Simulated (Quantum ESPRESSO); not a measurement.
## Angle-resolved view of the (110) face of zinc-blende BN (18-atom slab)

Aim: the bands that angle-resolved photoemission would see on the (110) face of zinc-blende BN (18-atom slab), and the vacuum level.

Calculated with Quantum ESPRESSO 7.5; DFT, PBEsol, plane waves, ultrasoft GBRV pseudopotentials, scalar-relativistic.

## (1) Starting point

The cell holds 18 atoms: 9 N and 9 B. Cell: a = 2.556 Å, b = 3.615 Å, c = 24.525 Å, α = 90.0°, β = 90.0°, γ = 90.0°. It derives from BN. How the cell was made: stoichiometric; both faces alike; atomic planes: 9. Regions: L1, 2 atoms (1 B and 1 N); L2, 2 atoms (1 N and 1 B); L3, 2 atoms (1 N and 1 B); mid, 6 atoms (3 B and 3 N); rest, 6 atoms (3 B and 3 N). Vacuum lies along c.

## (2) Relaxation

The cut or typed positions aren't at rest, and spectra shift with geometry, so the relaxation comes first. 6 atoms are held to stand for the bulk.

The input, relax.in:

```
&control
  calculation = 'relax'
  prefix = 'pes'
  outdir = './tmp'
  pseudo_dir = './pp'
  tprnfor = .true.
  nstep = 45
  forc_conv_thr = 0.00117
/
&system
  ibrav = 0
  nat = 18
  ntyp = 2
  ecutwfc = 40.0
  ecutrho = 200.0
  occupations = 'smearing'
  nbnd = 50
  smearing = 'fd'
  degauss = 0.00147
/
&electrons
  conv_thr = 1.1e-07
  mixing_beta = 0.3
  electron_maxstep = 120
  mixing_mode = 'local-TF'
/
&ions
/
ATOMIC_SPECIES
N 14.0070 n_pbesol_v1.2.uspp.F.UPF
B 10.8100 b_pbesol_v1.4.uspp.F.UPF
CELL_PARAMETERS angstrom
 2.556191014 0.000000000 0.000000000
 0.000000000 3.615000000 0.000000000
 0.000000000 0.000000000 24.524764056
ATOMIC_POSITIONS crystal
N 0.500000000 0.250000000 0.714574216
B 0.000000000 0.000000000 0.698264172
B 0.500000000 0.500000000 0.656343462
N 1.000000000 0.750000000 0.656343462
B 0.000000000 0.000000000 0.604228975
N 0.500000000 0.250000000 0.604228975
B 0.500000000 0.500000000 0.552114487 0 0 0
N 1.000000000 0.750000000 0.552114487 0 0 0
B 0.000000000 0.000000000 0.500000000 0 0 0
N 0.500000000 0.250000000 0.500000000 0 0 0
B 0.500000000 0.500000000 0.447885513 0 0 0
N 1.000000000 0.750000000 0.447885513 0 0 0
B 0.000000000 0.000000000 0.395771025
N 0.500000000 0.250000000 0.395771025
B 0.500000000 0.500000000 0.343656538
N 1.000000000 0.750000000 0.343656538
B 0.000000000 0.000000000 0.301735828
N 0.500000000 0.250000000 0.285425784
K_POINTS automatic
8 6 1 0 0 0
```

The run is started by

```
$ OMP_NUM_THREADS=1 mpirun -n 4 pw.x -nk 4 -in relax.in > relax.out
```

Output:

```text
Program PWSCF v.7.5 starts

     This program is part of the open-source Quantum ESPRESSO suite
     for quantum simulation of materials; please cite
         "P. Giannozzi et al., J. Phys.:Condens. Matter 21 395502 (2009);
         "P. Giannozzi et al., J. Phys.:Condens. Matter 29 465901 (2017);
         "P. Giannozzi et al., J. Chem. Phys. 152 154105 (2020);
          URL
     in publications or presentations arising from this work. More details at

     Parallel version (MPI & OpenMP), running on       4 processor cores
     Number of MPI processes:                 4
     Threads/MPI process:                     1

     MPI processes distributed on     1 nodes
     93146 MiB available memory on the printing compute node when the environment starts

     Current dimensions of program PWSCF are:
     Max number of different atomic species (ntypx) = 10
     Max number of k-points (npk) =  40000
     Max angular momentum in pseudopotentials (lmaxx) =  4
     Message from routine setup:
     using ibrav=0 with symmetry is DISCOURAGED, use correct ibrav instead

     K-points division:     npool     =       4
     Subspace diagonalization in iterative solution of the eigenvalue problem:
     a serial algorithm will be used

     G-vector sticks info
     --------------------
     sticks:   dense  smooth     PW     G-vecs:    dense   smooth      PW
     Sum         523     417    137                73019    52275    9405

     Using Slab Decomposition

     bravais-lattice index     =            0
     lattice parameter (alat)  =       4.8305  a.u.
     unit-cell volume          =    1529.3365 (a.u.)^3
     number of atoms/cell      =           18
     number of atomic types    =            2
     number of electrons       =        72.00
     number of Kohn-Sham states=           50
     kinetic-energy cutoff     =      40.0000  Ry
     charge density cutoff     =     200.0000  Ry
     scf convergence threshold =      1.1E-07
     mixing beta               =       0.3000
     number of iterations used =            8  local-TF  mixing
     energy convergence thresh.=      1.0E-04
     force convergence thresh. =      1.2E-03
     Exchange-correlation= SLA  PW   PSX  PSC
                           (   1   4  10   8   0   0   0)
     nstep                     =           45

     celldm(1)=   4.830501  celldm(2)=   0.000000  celldm(3)=   0.000000
     celldm(4)=   0.000000  celldm(5)=   0.000000  celldm(6)=   0.000000

     crystal axes: (cart. coord. in units of alat)
               a(1) = (   1.000000   0.000000   0.000000 )
               a(2) = (   0.000000   1.414214   0.000000 )
               a(3) = (   0.000000   0.000000   9.594261 )

     reciprocal axes: (cart. coord. in units 2 pi/alat)
               b(1) = (  1.000000  0.000000  0.000000 )
               b(2) = (  0.000000  0.707107  0.000000 )
               b(3) = (  0.000000  0.000000  0.104229 )

     PseudoPot. # 1 for N  read from file:
     ./pp/n_pbesol_v1.2.uspp.F.UPF
     Pseudo is Ultrasoft + core correction, Zval =  5.0
     Generated by new atomic code, or converted to UPF format
     Using radial grid of  729 points,  4 beta functions with:
                l(1) =   0
                l(2) =   0
                l(3) =   1
                l(4) =   1
     Q(r) pseudized with  8 coefficients,  rinner =    0.900   0.900   0.900

     PseudoPot. # 2 for B  read from file:
     ./pp/b_pbesol_v1.4.uspp.F.UPF
     Pseudo is Ultrasoft + core correction, Zval =  3.0
     Generated by new atomic code, or converted to UPF format
     Using radial grid of  781 points,  4 beta functions with:
                l(1) =   0
                l(2) =   0
                l(3) =   1
                l(4) =   1
     Q(r) pseudized with  8 coefficients,  rinner =    1.100   1.100   1.100

     atomic species   valence    mass     pseudopotential
     N                 5.00    14.00700     N ( 1.00)
     B                 3.00    10.81000     B ( 1.00)

      4 Sym. Ops. (no inversion) found

   Cartesian axes

     site n.     atom                  positions (alat units)
         1        N      tau(   1) = (   0.5000000   0.3535534   6.8558116  )
         2        B      tau(   2) = (   0.0000000   0.0000000   6.6993288  )
         3        B      tau(   3) = (   0.5000000   0.7071068   6.2971306  )
         4        N      tau(   4) = (   1.0000000   1.0606602   6.2971306  )
         5        B      tau(   5) = (   0.0000000   0.0000000   5.7971306  )
         6        N      tau(   6) = (   0.5000000   0.3535534   5.7971306  )
         7        B      tau(   7) = (   0.5000000   0.7071068   5.2971306  )
         8        N      tau(   8) = (   1.0000000   1.0606602   5.2971306  )
         9        B      tau(   9) = (   0.0000000   0.0000000   4.7971306  )
        10        N      tau(  10) = (   0.5000000   0.3535534   4.7971306  )
        11        B      tau(  11) = (   0.5000000   0.7071068   4.2971306  )
        12        N      tau(  12) = (   1.0000000   1.0606602   4.2971306  )
        13        B      tau(  13) = (   0.0000000   0.0000000   3.7971306  )
        14        N      tau(  14) = (   0.5000000   0.3535534   3.7971306  )
        15        B      tau(  15) = (   0.5000000   0.7071068   3.2971306  )
        16        N      tau(  16) = (   1.0000000   1.0606602   3.2971306  )
        17        B      tau(  17) = (   0.0000000   0.0000000   2.8949323  )
        18        N      tau(  18) = (   0.5000000   0.3535534   2.7384495  )

     number of k points=    20  Fermi-Dirac smearing, width (Ry)=  0.0015
                       cart. coord. in units 2pi/alat
        k(    1) = (   0.0000000   0.0000000   0.0000000), wk =   0.0416667
        k(    2) = (   0.0000000   0.1178511   0.0000000), wk =   0.0833333
        k(    3) = (   0.0000000   0.2357023   0.0000000), wk =   0.0833333
        k(    4) = (   0.0000000  -0.3535534   0.0000000), wk =   0.0416667
        k(    5) = (   0.1250000   0.0000000   0.0000000), wk =   0.0833333
        k(    6) = (   0.1250000   0.1178511   0.0000000), wk =   0.1666667
        k(    7) = (   0.1250000   0.2357023   0.0000000), wk =   0.1666667
        k(    8) = (   0.1250000  -0.3535534   0.0000000), wk =   0.0833333
        k(    9) = (   0.2500000   0.0000000   0.0000000), wk =   0.0833333
        k(   10) = (   0.2500000   0.1178511   0.0000000), wk =   0.1666667
        k(   11) = (   0.2500000   0.2357023   0.0000000), wk =   0.1666667
        k(   12) = (   0.2500000  -0.3535534   0.0000000), wk =   0.0833333
        k(   13) = (   0.3750000   0.0000000   0.0000000), wk =   0.0833333
[...]
new trust radius        =       0.0096158758 bohr
     new conv_thr            =       0.0000000016 Ry

ATOMIC_POSITIONS (crystal)
[...]
B                0.0000000000        0.0002575781        0.6039171540
N                0.5000000000        0.2493682824        0.6043044428
B                0.5000000000        0.5000000000        0.5521144870    0   0   0
N                1.0000000000        0.7500000000        0.5521144870    0   0   0
B                0.0000000000        0.0000000000        0.5000000000    0   0   0
N                0.5000000000        0.2500000000        0.5000000000    0   0   0
B                0.5000000000        0.5000000000        0.4478855130    0   0   0
N                1.0000000000        0.7500000000        0.4478855130    0   0   0
B               -0.0000000000        0.0002575781        0.3960828460
N                0.5000000000        0.2493682824        0.3956955572
B                0.5000000000        0.4981923211        0.3411782741
N                1.0000000000        0.7404795796        0.3422829220
B                0.0000000000        0.0462025068        0.3004137122
N                0.5000000000        0.2299192287        0.2917192638

     XML data file
     NEW-OLD atomic charge density approx. for the potential

[...]
per-process dynamical memory:   107.4 Mb

     Self-consistent Calculation

[...]
Threshold (ethr) on eigenvalues was too large:
     Diagonalizing with lowered threshold

[...]
total energy              =    -239.56507903 Ry
[...]
iteration #  8     ecut=    40.00 Ry     beta= 0.30
     Davidson diagonalization with overlap
     ethr =  3.42E-11,  avg # of iterations =  1.0

[...]
total cpu time spent up to now is      285.2 secs

     total energy              =    -239.56507903 Ry
     estimated scf accuracy    <       0.00000003 Ry

     iteration #  9     ecut=    40.00 Ry     beta= 0.30
     Davidson diagonalization with overlap
     ethr =  3.42E-11,  avg # of iterations =  1.0

     negative rho (up, down):  4.661E-04 0.000E+00

     total cpu time spent up to now is      287.2 secs

     total energy              =    -239.56507903 Ry
     estimated scf accuracy    <       0.00000003 Ry

     iteration # 10     ecut=    40.00 Ry     beta= 0.30
     Davidson diagonalization with overlap
     ethr =  3.42E-11,  avg # of iterations =  1.0

     negative rho (up, down):  4.616E-04 0.000E+00

     total cpu time spent up to now is      289.1 secs

     total energy              =    -239.56507904 Ry
     estimated scf accuracy    <       0.00000003 Ry

     iteration # 11     ecut=    40.00 Ry     beta= 0.30
     Davidson diagonalization with overlap
     ethr =  3.42E-11,  avg # of iterations =  1.1

     negative rho (up, down):  4.605E-04 0.000E+00

     total cpu time spent up to now is      291.2 secs

     total energy              =    -239.56507904 Ry
     estimated scf accuracy    <       0.00000005 Ry

     iteration # 12     ecut=    40.00 Ry     beta= 0.30
     Davidson diagonalization with overlap
     ethr =  3.42E-11,  avg # of iterations =  1.0

     negative rho (up, down):  4.595E-04 0.000E+00

     total cpu time spent up to now is      293.1 secs

     total energy              =    -239.56507904 Ry
     estimated scf accuracy    <       0.00000004 Ry

     iteration # 13     ecut=    40.00 Ry     beta= 0.30
     Davidson diagonalization with overlap
     ethr =  3.42E-11,  avg # of iterations =  2.0

     negative rho (up, down):  4.601E-04 0.000E+00

     total cpu time spent up to now is      295.3 secs

     total energy              =    -239.56507903 Ry
     estimated scf accuracy    <       0.00000001 Ry

     iteration # 14     ecut=    40.00 Ry     beta= 0.30
     Davidson diagonalization with overlap
     ethr =  2.02E-11,  avg # of iterations =  1.2

     negative rho (up, down):  4.611E-04 0.000E+00

     total cpu time spent up to now is      297.4 secs

     total energy              =    -239.56507903 Ry
     estimated scf accuracy    <          5.7E-09 Ry

     iteration # 15     ecut=    40.00 Ry     beta= 0.30
     Davidson diagonalization with overlap
     ethr =  7.91E-12,  avg # of iterations =  2.0

     negative rho (up, down):  4.608E-04 0.000E+00

     total cpu time spent up to now is      299.7 secs

     End of self-consistent calculation

[...]
k = 0.0000-0.3536 0.0000 (  6506 PWs)   bands (ev):

[...]
k = 0.1250 0.1179 0.0000 (  6509 PWs)   bands (ev):

[...]
k = 0.1250 0.2357 0.0000 (  6493 PWs)   bands (ev):

[...]
k = 0.1250-0.3536 0.0000 (  6508 PWs)   bands (ev):

[...]
k = 0.2500 0.0000 0.0000 (  6556 PWs)   bands (ev):

[...]
k = 0.2500 0.1179 0.0000 (  6533 PWs)   bands (ev):

[...]
k = 0.2500 0.2357 0.0000 (  6547 PWs)   bands (ev):

[...]
k = 0.2500-0.3536 0.0000 (  6540 PWs)   bands (ev):

[...]
k = 0.3750 0.0000 0.0000 (  6486 PWs)   bands (ev):

[...]
11.3530  11.9439

          k = 0.3750 0.1179 0.0000 (  6537 PWs)   bands (ev):

[...]
11.7433  12.1937

          k = 0.3750 0.2357 0.0000 (  6583 PWs)   bands (ev):

[...]
12.3005  12.6319

          k = 0.3750-0.3536 0.0000 (  6584 PWs)   bands (ev):

[...]
12.4512  12.5298

          k =-0.5000 0.0000 0.0000 (  6522 PWs)   bands (ev):

[...]
11.9025  12.0743

          k =-0.5000 0.1179 0.0000 (  6538 PWs)   bands (ev):

[...]
12.0541  12.4241

          k =-0.5000 0.2357 0.0000 (  6600 PWs)   bands (ev):

[...]
-1.2020  -1.0104   1.4870   1.5876   5.4256   5.4790   8.9695   9.1630
     9.2941   9.6998  10.3268  10.5011  11.4633  11.5432  12.2426  12.6548
    12.7343  12.8119

          k =-0.5000-0.3536 0.0000 (  6616 PWs)   bands (ev):

   -14.4783 -14.3779 -14.1283 -13.9464 -13.6737 -13.4456 -13.1767 -12.6592
   -12.5004  -9.2983  -9.1350  -8.9292  -8.4817  -8.1626  -7.6417  -6.9670
    -6.6354  -5.9776  -5.3341  -5.1157  -4.5462  -4.2884  -3.9975  -3.5158
    -3.0648  -3.0511  -2.5662  -1.9121  -1.8433  -1.8038  -1.2445  -0.9683
    -0.9203  -0.7147   1.5974   1.6983   5.7847   5.8420  10.3510  10.4663
    10.8490  11.0987  11.2123  11.6816  11.8221  11.8947  11.9236  12.5246
    12.6160  12.6165

     the Fermi energy is     3.0547 ev

!    total energy              =    -239.56507903 Ry
     estimated scf accuracy    <          4.4E-10 Ry
     smearing contrib. (-TS)   =       0.00000000 Ry
     internal energy E=F+TS    =    -239.56507903 Ry

     The total energy is F=E-TS. E is the sum of the following terms:
     one-electron contribution =   -4299.94980116 Ry
     hartree contribution      =    2177.59641173 Ry
     xc contribution           =     -75.88050479 Ry
     ewald contribution        =    1958.66881519 Ry

     convergence has been achieved in  15 iterations

     negative rho (up, down):  4.608E-04 0.000E+00

     Forces acting on atoms (cartesian axes, Ry/au):

[...]
atom    7 type  2   force =     0.00000000   -0.00459176    0.00517730
     atom    8 type  1   force =     0.00000000   -0.00440829    0.00268112
     atom    9 type  2   force =     0.00000000    0.00372426    0.00000000
     atom   10 type  1   force =     0.00000000    0.00052987    0.00000000
     atom   11 type  2   force =     0.00000000   -0.00459176   -0.00517730
     atom   12 type  1   force =     0.00000000   -0.00440829   -0.00268112
     atom   13 type  2   force =     0.00000000    0.00012427    0.00261684
     atom   14 type  1   force =     0.00000000    0.00006443    0.00248276
     atom   15 type  2   force =     0.0000000
```

The job ended after 7 min (4 MPI ranks of Arm Neoverse V2, shared host).

Step by step:

```tsv
step	energy less that of the first step (eV)	largest force (eV/Å)
1	0.0000	9.4414
2	-2.1627	3.1657
3	-2.4769	1.2468
4	-2.5936	0.5161
5	-2.6148	0.2324
6	-2.6244	0.2184
7	-2.6264	0.2033
8	-2.6285	0.1779
9	-2.6312	0.1297
10	-2.6336	0.0823
11	-2.6346	0.0694
12	-2.6351	0.0849
```

The atoms that moved most (Å):

```tsv
atom	dx	dy	dz	length
B17	0.000	0.182	-0.016	0.182
B2	0.000	0.182	0.016	0.182
N1	0.000	-0.058	-0.171	0.181
N18	0.000	-0.058	0.171	0.181
B3	0.000	0.007	0.043	0.043
B15	0.000	0.007	-0.043	0.043
N16	0.000	-0.020	-0.019	0.028
N4	0.000	-0.020	0.019	0.028
```

A gap read on the k-mesh alone can miss the band edges.

This step gave:

- free energy: -3259.4555 eV
- Fermi energy: 3.065 eV
- gap on the k-mesh: 2.402 eV

The relaxation ends 146 meV an atom lower, with a reported largest force of 0.085 eV/Å.

(Part 1 of 5 ends here.)

[Logs are printed without paths, hosts, clocks, repeated set-up lines and the standing remarks that a program may print on its own settings, such as how far it seeks lower states.]

[Hosts, paths, dates, database ids (printed as entryN), source tags and the programs' standing remarks are cut or masked in the printed files.]

[Maps of the electrostatic potential energy from the unnamed code leave out the sawtooth potential of an applied field or a dipole correction, so their vacuum need not be flat; work functions include it.]
